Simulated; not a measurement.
**Residual resistivity of an alloy: Cr(100) with 4 layers of random Cr-Zn, 2x2**

How strongly does chemical disorder scatter in Cr(100) with 4 layers of random Cr-Zn, 2x2?

Program: an electronic-structure code. Level of theory: plane-wave DFT, PBE, PAW files; ballistic transport by layer matching (Landauer), zero bias; PAW set soft_1. Results are calculated unless marked as measured.

## 1. Starting point

The cell holds 56 atoms: 54 Cr and 2 Zn. Its edges and angles: a = 5.768 Å, b = 5.768 Å, c = 20.187 Å, α = 90.0°, β = 90.0°, γ = 90.0°. It derives from Cr. Regions: lead, 40 atoms (40 Cr); scattering region, 16 atoms (14 Cr and 2 Zn). The structure is stacked along c, and the current runs across the ab planes.

## 2. With 4 alloy layers

In 4 layers a share of 0.125 of the sites is given to Zn at random. The layers about the cell's end stay perfect and serve as the lead. Energies from -0.05 to 0.05 eV in steps of 0.05 eV are too few for the program's thermal sum, so it prints no conductance; for a metal the transmission near the Fermi level serves, at a fraction of the cost.

File input.yaml:

```yaml
crystal:
  lattice:
    - [5.7678, 0.0, 0.0]
    - [0.0, 5.7678, 0.0]
    - [0.0, 0.0, 20.1873]
  atoms:
    - { symbol: Cr, position: [0.0, 0.0, 0.0357142857] }
    - { symbol: Cr, position: [0.0, 0.5, 0.0357142857] }
    - { symbol: Cr, position: [0.5, 0.0, 0.0357142857] }
    - { symbol: Cr, position: [0.5, 0.5, 0.0357142857] }
    - { symbol: Cr, position: [0.25, 0.25, 0.1071428571] }
    - { symbol: Cr, position: [0.25, 0.75, 0.1071428571] }
    - { symbol: Cr, position: [0.75, 0.25, 0.1071428571] }
    - { symbol: Cr, position: [0.75, 0.75, 0.1071428571] }
    - { symbol: Cr, position: [0.0, 0.0, 0.1785714286] }
    - { symbol: Cr, position: [0.0, 0.5, 0.1785714286] }
    - { symbol: Cr, position: [0.5, 0.0, 0.1785714286] }
    - { symbol: Cr, position: [0.5, 0.5, 0.1785714286] }
    - { symbol: Cr, position: [0.25, 0.25, 0.25] }
    - { symbol: Cr, position: [0.25, 0.75, 0.25] }
    - { symbol: Cr, position: [0.75, 0.25, 0.25] }
    - { symbol: Cr, position: [0.75, 0.75, 0.25] }
    - { symbol: Cr, position: [0.0, 0.0, 0.3214285714] }
    - { symbol: Cr, position: [0.0, 0.5, 0.3214285714] }
    - { symbol: Cr, position: [0.5, 0.0, 0.3214285714] }
    - { symbol: Cr, position: [0.5, 0.5, 0.3214285714] }
    - { symbol: Cr, position: [0.25, 0.25, 0.3928571429] }
    - { symbol: Cr, position: [0.25, 0.75, 0.3928571429] }
    - { symbol: Cr, position: [0.75, 0.25, 0.3928571429] }
    - { symbol: Cr, position: [0.75, 0.75, 0.3928571429] }
    - { symbol: Cr, position: [0.0, 0.0, 0.4642857143] }
    - { symbol: Cr, position: [0.0, 0.5, 0.4642857143] }
    - { symbol: Cr, position: [0.5, 0.0, 0.4642857143] }
    - { symbol: Cr, position: [0.5, 0.5, 0.4642857143] }
    - { symbol: Cr, position: [0.25, 0.25, 0.5357142857] }
    - { symbol: Cr, position: [0.25, 0.75, 0.5357142857] }
    - { symbol: Cr, position: [0.75, 0.25, 0.5357142857] }
    - { symbol: Cr, position: [0.75, 0.75, 0.5357142857] }
    - { symbol: Zn, position: [0.0, 0.0, 0.6071428571] }
    - { symbol: Cr, position: [0.0, 0.5, 0.6071428571] }
    - { symbol: Cr, position: [0.5, 0.0, 0.6071428571] }
    - { symbol: Zn, position: [0.5, 0.5, 0.6071428571] }
    - { symbol: Cr, position: [0.25, 0.25, 0.6785714286] }
    - { symbol: Cr, position: [0.25, 0.75, 0.6785714286] }
    - { symbol: Cr, position: [0.75, 0.25, 0.6785714286] }
    - { symbol: Cr, position: [0.75, 0.75, 0.6785714286] }
    - { symbol: Cr, position: [0.0, 0.0, 0.75] }
    - { symbol: Cr, position: [0.0, 0.5, 0.75] }
    - { symbol: Cr, position: [0.5, 0.0, 0.75] }
    - { symbol: Cr, position: [0.5, 0.5, 0.75] }
    - { symbol: Cr, position: [0.25, 0.25, 0.8214285714] }
    - { symbol: Cr, position: [0.25, 0.75, 0.8214285714] }
    - { symbol: Cr, position: [0.75, 0.25, 0.8214285714] }
    - { symbol: Cr, position: [0.75, 0.75, 0.8214285714] }
    - { symbol: Cr, position: [0.0, 0.0, 0.8928571429] }
    - { symbol: Cr, position: [0.0, 0.5, 0.8928571429] }
    - { symbol: Cr, position: [0.5, 0.0, 0.8928571429] }
    - { symbol: Cr, position: [0.5, 0.5, 0.8928571429] }
    - { symbol: Cr, position: [0.25, 0.25, 0.9642857143] }
    - { symbol: Cr, position: [0.25, 0.75, 0.9642857143] }
    - { symbol: Cr, position: [0.75, 0.25, 0.9642857143] }
    - { symbol: Cr, position: [0.75, 0.75, 0.9642857143] }
kpoints:
  mp_grid: { grid: [4, 4, 1] }
hamiltonian:
  xc: pbe
  pseudopotentials: { kind: paw, paw: { folder: soft_1 } }
scf:
  occupations: { method: fermi_dirac, width: 0.1 }
output:
  transmission: { leads: [[0, 4]], kmesh: [8, 8], e_range: [-0.05, 0.05], de: 0.05 }
  write_potential: true
  write_density: true
  volumetric_format: npy
```

Command:

```
$ dft run input.yaml --threads 4 --pin off --max-ram 15360MiB --backend cpu --events-out ev --progress --plain --runs-dir out
```

Numbers of over 12 decimals in the logs are rounded to 6 here.

Output:

```text
Engine: dft, aarch64-unknown-linux-gnu
Pseudopotentials: kind: paw
Pseudopotential: Cr, paw, valence charge 14, recommended cutoff 420 eV (normal), soft_1/Cr.paw
Pseudopotential: Zn, paw, valence charge 12, recommended cutoff 420 eV (normal), soft_1/Zn.paw
Functional definition: PBE
  parameter kappa = 0.804
  parameter beta = 0.066725
  exchange = pbe_x(kappa = kappa, mu = beta*pi^2/3)
  correlation = pbe_c(beta = beta)
Crystal: 56 atoms, lattice volume = 671.581 Å³
Basis set: ecut = 420 eV, 13135 PW (Γ)
Bands: 468, of which v1, the nominal top of the filled ones, is band 390 counted from 1 (389 counted from 0)
Symmetry: 32 space group operations
Space group: P4/mmm (ITA 123), of the structure as read, at distance tolerance 8.8e-5 Å
k-points: 6 of 16
Non-local potential: Cr, projectors of the file, l = 0: 3, l = 1: 2, l = 2: 3, l = 3: 1
Non-local potential: Zn, projectors of the file, l = 0: 2, l = 1: 2, l = 2: 3, l = 3: 1
PAW form: soft (Blöchl's): semilocal exchange-correlation on the pseudo side does not see the compensation charge
PAW one-centre angular grid: Cr, 590 points (default); XC on 64 Gauss nodes
PAW one-centre angular grid: Zn, 590 points (default); XC on 64 Gauss nodes
Initial density: superposition of atomic densities (chi_scale 0.1, normalization cell, long waves kept (reshape's long-wave potential 0.03 eV rms))
Initial wavefunctions: pseudopotential atomic-orbital guess
Functional: x = pbe(κ = 0.804, μ = 0.219515), c = pbe(β = 0.066725)
SCF iter   1: F=—  HF=-189127.083962 eV  |F-HF|=—  |Δ(HF+E_count)|=         —  Δρ=2.45e-1  dr2=3.35e2  ethr=3.10e-3  ⟨swp⟩=4.8  Hψ=9341  notcnv=0
preconditioner: auto → Kerker (q_TF=auto, 2.797 Å⁻¹)  [metal: Δε(μ)=0.026 eV  Ē_g=4.574 eV  σ=0.100 eV  W_gap=0.06  n_scr=260 (ndim 8)  ℏωp=26.7 eV  f_vac=0.000  D(μ)=32.95/eV (n_scr^D=294)]
SCF iter   2: F=—  HF=-189040.705235 eV  |F-HF|=—  |Δ(HF+E_count)|=    8.64e1  Δρ=6.18e-2  dr2=2.17e1  ethr=3.10e-3  ⟨swp⟩=4.8  Hψ=8519  notcnv=0
SCF iter   3: F=—  HF=-189034.071504 eV  |F-HF|=—  |Δ(HF+E_count)|=    6.63e0  Δρ=2.88e-2  dr2=5.13e0  ethr=2.78e-3  ⟨swp⟩=2.0  Hψ=3884  notcnv=0
SCF iter   4: F=—  HF=-189033.532907 eV  |F-HF|=—  |Δ(HF+E_count)|=   5.39e-1  Δρ=9.70e-3  dr2=5.09e-1  ethr=6.58e-4  ⟨swp⟩=2.8  Hψ=4324  notcnv=0
SCF iter   5: F=—  HF=-189033.599163 eV  |F-HF|=—  |Δ(HF+E_count)|=   6.63e-2  Δρ=5.90e-3  dr2=3.51e-1  ethr=6.52e-5  ⟨swp⟩=2.0  Hψ=4741  notcnv=0
SCF iter   6: F=—  HF=-189033.527536 eV  |F-HF|=—  |Δ(HF+E_count)|=   7.16e-2  Δρ=1.58e-3  dr2=3.90e-2  ethr=4.50e-5  ⟨swp⟩=2.0  Hψ=3918  notcnv=0
SCF iter   7: F=—  HF=-189033.528853 eV  |F-HF|=—  |Δ(HF+E_count)|=   1.32e-3  Δρ=9.66e-4  dr2=5.74e-3  ethr=5.00e-6  ⟨swp⟩=2.0  Hψ=4306  notcnv=0
SCF iter   8: F=—  HF=-189033.527607 eV  |F-HF|=—  |Δ(HF+E_count)|=   1.25e-3  Δρ=1.60e-4  dr2=3.81e-4  ethr=7.35e-7  ⟨swp⟩=2.0  Hψ=3861  notcnv=0
SCF iter   9: F=—  HF=-189033.527568 eV  |F-HF|=—  |Δ(HF+E_count)|=   3.87e-5  Δρ=6.54e-5  dr2=4.43e-5  ethr=4.88e-8  ⟨swp⟩=2.0  Hψ=3845  notcnv=0
SCF iter  10: F=—  HF=-189033.527436 eV  |F-HF|=—  |Δ(HF+E_count)|=   1.32e-4  Δρ=1.30e-5  dr2=1.61e-6  ethr=5.68e-9  ⟨swp⟩=2.0  Hψ=3853  notcnv=0
SCF iter  11: F=—  HF=-189033.527437 eV  |F-HF|=—  |Δ(HF+E_count)|=   1.86e-7  Δρ=5.72e-6  dr2=1.63e-7  ethr=2.07e-10  ⟨swp⟩=2.2  Hψ=4087  notcnv=0
SCF iter  12: F=—  HF=-189033.527437 eV  |F-HF|=—  |Δ(HF+E_count)|=   4.05e-8  Δρ=3.18e-6  dr2=1.66e-7  ethr=1.28e-11  ⟨swp⟩=6.8  Hψ=7407  notcnv=0
SCF iter  13: F=-189033.527437 eV  HF=-189033.527437 eV  |F-HF|=9.11e-9  |Δ(HF+E_count)|=   9.95e-9  Δρ=9.15e-7  dr2=9.32e-9  ethr=1.28e-11  ⟨swp⟩=1.0  Hψ=6580  notcnv=0
SCF 1 converged in 13 iterations: F = -189033.527437 eV  dr2 = 9.32e-9
  greatest PAW one-centre occupation: 1.000 electrons in one spin orbital (limit 2), on the Cr atom at site 47 (counted from 0), in its partial waves of l = 0
transmission: 42 of 390 steps passed
transmission: 78 of 390 steps passed
[...]
transmission: 390 of 390 steps passed
SCF converged after 13 iterations
Free energy (F): -189033.527437 eV
Harris-Foulkes:  -189033.527437 eV  (|F-HF|=9.11e-9)
Internal energy: -189031.926351 eV  (E = F + TS)
E sigma→0 (E₀):  -189032.726894 eV
Entropy (-TS):   -1.601086 eV (-28.591 meV/atom)
Fermi energy:    18.390600 eV
--- Per-component energies (eV) ---
  E_band       = -8238.309538
  E_kinetic    = 16621.988280
  E_local      = -64406.135769  (includes V_loc(G=0)·N_el)
  E_nonlocal   = 3884.325598
  E_hartree    = 29557.397098
  E_xc         = -6430.303783
  E_vxc        = -8088.174850  (∫ρ·V_xc dr)
  E_paw        = -69571.882470  (= ΣΔE_a)
  E_vpaw       = -15365.136615  (= ΣTr[D̂ρ^β])
  E_aug_tail   = 0.047305  (compensation charges beyond the density's cutoff)
  E_ewald      = -98687.362610
  E_smearing   = -1.601086  (= −TS)
  E_closure    = -0.000000  (closes the sum)
  Σ components = -189033.527437   (vs F -189033.527437, Δ=0.00e0)
--- Band table (eV; the first three rows and the last of 6) ---
  k-point 0: bands = [... 386 lower, 18.4057, 18.4304, 18.4304, 18.4695, 18.4712, 18.5014, 18.5014, 18.5426, ... 74 higher]
  k-point 1: bands = [... 386 lower, 18.2635, 18.3027, 18.3279, 18.3469, 18.3628, 18.4255, 18.4358, 18.4470, ... 74 higher]
  k-point 2: bands = [... 386 lower, 18.3091, 18.3091, 18.3379, 18.3379, 18.6318, 18.6318, 18.6960, 18.6960, ... 74 higher]
  k-point 5: bands = [... 386 lower, 17.9729, 17.9729, 18.3959, 18.3959, 18.4685, 18.4685, 18.5769, 18.5769, ... 74 higher]
--- Transmission ---
  basis      : 293 plane waves across, 26 finite elements along
  points     : 15, standing for a mesh of 8 x 8
  energies   : 3 from -0.050000 to 0.050000 eV about the Fermi level, 0.050000 eV apart; the leads are filled to 0.000000 eV, and channels, transmission and decay are at 0.000000 eV
  crystal 0  : Cr4, at the sites [0, 4], period 1.4420 Å, over 18.75 Å; its Hamiltonian steps by up to 5.7 meV
    offset         : up to 0.0000 Å between an atom of the period and one for which it stands
    channels       : 5.468750e0 a spin
    conductance    : none, the energies end too early or step too widely for 300 K: set another output.transmission.e_range or a lower de, or, where they end at an eighth of basis.ecutwfc, a higher one
    slowest decay  : 0.0320 /Å at (0.5000, 0.3750)
  junction   : crystal 0 to crystal 0, 2.19 to 20.93 Å
    transmission   : 2.220380e0 a spin
    conductance    : none, the energies end too early or step too widely for 300 K: set another output.transmission.e_range or a lower de, or, where they end at an eighth of basis.ecutwfc, a higher one
```

Wall time 5.1 min (4 threads of Arm Neoverse V1, shared host); peak memory 6.4 GiB.

This run has no spin polarisation, although Cr can carry a moment.

This step gave:

| Property | Result |
| --- | --- |
| free energy | -189033.5274 eV |
| energy at zero smearing | -189032.7269 eV |
| Fermi energy | 18.39 eV |
| cell area | 33.27 Å² |
| transmission per spin nearest the Fermi level | 2.220 |
| open channels per spin nearest the Fermi level | 5.469 |
| step of the lead's potential | 5.7 meV |

Per spin. Table of transmission, zone mean by energy, zero at the Fermi level:

```
energy (eV)  transmission, zone mean
    -0.0500                     1.96
     0.0000                     2.22
     0.0500                     2.13
```

Per spin. Open channels, zone mean, lead against energy, zero at the Fermi level:

```csv
energy (eV),"open channels, zone mean, lead"
-0.0500,4.72
0.0000,5.47
0.0500,5.41
```

Transmission over k1 and k2. At 0.0000 eV from the Fermi level.

Ten even steps from '0' (0.00) to '9' (8.59):
```
00011100
00024200
11299921
01499941
11299921
00024200
00011100
00010100
```
Columns: k1 (b1) from -0.5 to 0.375; rows upwards: k2 (b2) from -0.5 to 0.375.

Open channels over k1 and k2. At 0.0000 eV from the Fermi level.

Values, 8 rows by 8 columns:
```
 0.0  1.0  3.0  5.0  5.0  5.0  3.0  1.0
 2.0  3.0  2.0  7.0 10.0  7.0  2.0  3.0
 4.0  5.0  7.0 14.0 14.0 14.0  7.0  5.0
 4.0  5.0 10.0 14.0 14.0 14.0 10.0  5.0
 4.0  5.0  7.0 14.0 14.0 14.0  7.0  5.0
 2.0  3.0  2.0  7.0 10.0  7.0  2.0  3.0
 0.0  1.0  3.0  5.0  5.0  5.0  3.0  1.0
 0.0  0.0  2.0  4.0  4.0  4.0  2.0  0.0
```
Columns: k1 (b1) from -0.5 to 0.375; rows upwards: k2 (b2) from -0.5 to 0.375.

Over the solved energies the transmission per spin lies between 1.96 and 2.22, out of 5.20 channels of the lead on average (up to 5.47).

## 3. With 8 alloy layers

In 8 layers a share of 0.125 of the sites is given to Zn at random. A fresh draw is used; the growth of the resistance with length is what counts.

System of this step: Cr(100) with 8 layers of random Cr-Zn, 2x2. The cell holds 72 atoms: 68 Cr and 4 Zn. Cell: a = 5.768 Å, b = 5.768 Å, c = 25.955 Å, α = 90.0°, β = 90.0°, γ = 90.0°. It derives from Cr. Regions: lead, 40 atoms (40 Cr); scattering region, 32 atoms (28 Cr and 4 Zn). The structure is stacked along c, and the current runs across the ab planes.

File input.yaml:

```yaml
crystal:
  lattice:
    - [5.7678, 0.0, 0.0]
    - [0.0, 5.7678, 0.0]
    - [0.0, 0.0, 25.9551]
  atoms:
    - { symbol: Cr, position: [0.0, 0.0, 0.0277777778] }
    - { symbol: Cr, position: [0.0, 0.5, 0.0277777778] }
    - { symbol: Cr, position: [0.5, 0.0, 0.0277777778] }
    - { symbol: Cr, position: [0.5, 0.5, 0.0277777778] }
    - { symbol: Cr, position: [0.25, 0.25, 0.0833333333] }
    - { symbol: Cr, position: [0.25, 0.75, 0.0833333333] }
    - { symbol: Cr, position: [0.75, 0.25, 0.0833333333] }
    - { symbol: Cr, position: [0.75, 0.75, 0.0833333333] }
    - { symbol: Cr, position: [0.0, 0.0, 0.1388888889] }
    - { symbol: Cr, position: [0.0, 0.5, 0.1388888889] }
    - { symbol: Cr, position: [0.5, 0.0, 0.1388888889] }
    - { symbol: Cr, position: [0.5, 0.5, 0.1388888889] }
    - { symbol: Cr, position: [0.25, 0.25, 0.1944444444] }
    - { symbol: Cr, position: [0.25, 0.75, 0.1944444444] }
    - { symbol: Cr, position: [0.75, 0.25, 0.1944444444] }
    - { symbol: Cr, position: [0.75, 0.75, 0.1944444444] }
    - { symbol: Cr, position: [0.0, 0.0, 0.25] }
    - { symbol: Cr, position: [0.0, 0.5, 0.25] }
    - { symbol: Cr, position: [0.5, 0.0, 0.25] }
    - { symbol: Cr, position: [0.5, 0.5, 0.25] }
    - { symbol: Cr, position: [0.25, 0.25, 0.3055555556] }
    - { symbol: Cr, position: [0.25, 0.75, 0.3055555556] }
    - { symbol: Zn, position: [0.75, 0.25, 0.3055555556] }
    - { symbol: Cr, position: [0.75, 0.75, 0.3055555556] }
    - { symbol: Cr, position: [0.0, 0.0, 0.3611111111] }
    - { symbol: Cr, position: [0.0, 0.5, 0.3611111111] }
    - { symbol: Cr, position: [0.5, 0.0, 0.3611111111] }
    - { symbol: Cr, position: [0.5, 0.5, 0.3611111111] }
    - { symbol: Cr, position: [0.25, 0.25, 0.4166666667] }
    - { symbol: Cr, position: [0.25, 0.75, 0.4166666667] }
    - { symbol: Cr, position: [0.75, 0.25, 0.4166666667] }
    - { symbol: Cr, position: [0.75, 0.75, 0.4166666667] }
    - { symbol: Cr, position: [0.0, 0.0, 0.4722222222] }
    - { symbol: Cr, position: [0.0, 0.5, 0.4722222222] }
    - { symbol: Cr, position: [0.5, 0.0, 0.4722222222] }
    - { symbol: Cr, position: [0.5, 0.5, 0.4722222222] }
    - { symbol: Zn, position: [0.25, 0.25, 0.5277777778] }
    - { symbol: Cr, position: [0.25, 0.75, 0.5277777778] }
    - { symbol: Cr, position: [0.75, 0.25, 0.5277777778] }
    - { symbol: Cr, position: [0.75, 0.75, 0.5277777778] }
    - { symbol: Cr, position: [0.0, 0.0, 0.5833333333] }
    - { symbol: Cr, position: [0.0, 0.5, 0.5833333333] }
    - { symbol: Cr, position: [0.5, 0.0, 0.5833333333] }
    - { symbol: Cr, position: [0.5, 0.5, 0.5833333333] }
    - { symbol: Cr, position: [0.25, 0.25, 0.6388888889] }
    - { symbol: Cr, position: [0.25, 0.75, 0.6388888889] }
    - { symbol: Zn, position: [0.75, 0.25, 0.6388888889] }
    - { symbol: Cr, position: [0.75, 0.75, 0.6388888889] }
    - { symbol: Cr, position: [0.0, 0.0, 0.6944444444] }
    - { symbol: Cr, position: [0.0, 0.5, 0.6944444444] }
    - { symbol: Cr, position: [0.5, 0.0, 0.6944444444] }
    - { symbol: Zn, position: [0.5, 0.5, 0.6944444444] }
    - { symbol: Cr, position: [0.25, 0.25, 0.75] }
    - { symbol: Cr, position: [0.25, 0.75, 0.75] }
    - { symbol: Cr, position: [0.75, 0.25, 0.75] }
    - { symbol: Cr, position: [0.75, 0.75, 0.75] }
    - { symbol: Cr, position: [0.0, 0.0, 0.8055555556] }
    - { symbol: Cr, position: [0.0, 0.5, 0.8055555556] }
    - { symbol: Cr, position: [0.5, 0.0, 0.8055555556] }
    - { symbol: Cr, position: [0.5, 0.5, 0.8055555556] }
    - { symbol: Cr, position: [0.25, 0.25, 0.8611111111] }
    - { symbol: Cr, position: [0.25, 0.75, 0.8611111111] }
    - { symbol: Cr, position: [0.75, 0.25, 0.8611111111] }
    - { symbol: Cr, position: [0.75, 0.75, 0.8611111111] }
    - { symbol: Cr, position: [0.0, 0.0, 0.9166666667] }
    - { symbol: Cr, position: [0.0, 0.5, 0.9166666667] }
    - { symbol: Cr, position: [0.5, 0.0, 0.9166666667] }
    - { symbol: Cr, position: [0.5, 0.5, 0.9166666667] }
    - { symbol: Cr, position: [0.25, 0.25, 0.9722222222] }
    - { symbol: Cr, position: [0.25, 0.75, 0.9722222222] }
    - { symbol: Cr, position: [0.75, 0.25, 0.9722222222] }
    - { symbol: Cr, position: [0.75, 0.75, 0.9722222222] }
kpoints:
  mp_grid: { grid: [4, 4, 1] }
hamiltonian:
  xc: pbe
  pseudopotentials: { kind: paw, paw: { folder: soft_1 } }
scf:
  occupations: { method: fermi_dirac, width: 0.1 }
output:
  transmission: { leads: [[0, 4]], kmesh: [8, 8], e_range: [-0.05, 0.05], de: 0.05 }
  write_potential: true
  write_density: true
  volumetric_format: npy
```

Output:

```text
[...]
Crystal: 72 atoms, lattice volume = 863.462 Å³
Basis set: ecut = 420 eV, 16939 PW (Γ)
Bands: 600, of which v1, the nominal top of the filled ones, is band 500 counted from 1 (499 counted from 0)
Symmetry: 1 space group operations
[...]
k-points: 10 of 16 (time reversal used)
[...]
SCF iter   1: F=—  HF=-243075.564442 eV  |F-HF|=—  |Δ(HF+E_count)|=         —  Δρ=2.42e-1  dr2=4.22e2  ethr=3.10e-3  ⟨swp⟩=4.4  Hψ=19603  notcnv=0
[...]
SCF iter  13: F=-242958.040686 eV  HF=-242958.040686 eV  |F-HF|=9.37e-8  |Δ(HF+E_count)|=  1.46e-10  Δρ=2.05e-6  dr2=9.10e-8  ethr=1.00e-11  ⟨swp⟩=8.8  Hψ=15332  notcnv=0
SCF 1 converged in 13 iterations: F = -242958.040686 eV  dr2 = 9.10e-8
[...]
transmission: 117 of 1156 steps passed
transmission: 237 of 1156 steps passed
[...]
transmission: 1156 of 1156 steps passed
SCF converged after 13 iterations
Free energy (F): -242958.040686 eV
[...]
Internal energy: -242956.040717 eV  (E = F + TS)
E sigma→0 (E₀):  -242957.040701 eV
Entropy (-TS):   -1.999969 eV (-27.777 meV/atom)
Fermi energy:    18.285373 eV
[...]
--- Band table (eV; the first three rows and the last of 10) ---
  k-point 0: bands = [... 496 lower, 18.2455, 18.2694, 18.2944, 18.3132, 18.3340, 18.3557, 18.3655, 18.3828, ... 96 higher]
  k-point 1: bands = [... 496 lower, 18.2070, 18.2247, 18.2519, 18.2678, 18.2862, 18.2978, 18.3158, 18.3401, ... 96 higher]
  k-point 2: bands = [... 496 lower, 18.1989, 18.2347, 18.2844, 18.3057, 18.3469, 18.4368, 18.4962, 18.5392, ... 96 higher]
  k-point 9: bands = [... 496 lower, 17.8769, 18.0815, 18.2158, 18.2460, 18.2854, 18.3551, 18.3805, 18.4253, ... 96 higher]
--- Transmission ---
  basis      : 293 plane waves across, 34 finite elements along
  points     : 34, standing for a mesh of 8 x 8
[...]
channels       : 5.468750e0 a spin
[...]
slowest decay  : 0.0208 /Å at (0.5000, 0.3750)
  junction   : crystal 0 to crystal 0, 0.70 to 25.21 Å
    transmission   : 1.715901e0 a spin
[...]
```

Elapsed: 19 min, on 4 threads; peak memory 9.1 GiB.

This step gave:

* free energy: -242958.0407 eV
* energy at zero smearing: -242957.0407 eV
* Fermi energy: 18.29 eV
* transmission per spin nearest the Fermi level: 1.716
* step of the lead's potential: 11.6 meV

Per spin. Table of transmission, zone mean by energy, zero at the Fermi level:

```csv
energy (eV),"transmission, zone mean"
-0.0500,1.63
0.0000,1.72
0.0500,1.64
```

Over the solved energies the transmission per spin lies between 1.63 and 1.72, out of 5.22 channels of the lead on average (up to 5.47).

(Continued in part 2 of 2.)

[Logs are printed without paths, hosts, clocks, repeated set-up lines and the standing remarks that a program may print on its own settings, such as how far it seeks lower states.]

[Hosts, paths, dates, database ids (printed as entryN), source tags and the programs' standing remarks are cut or masked in the printed files.]
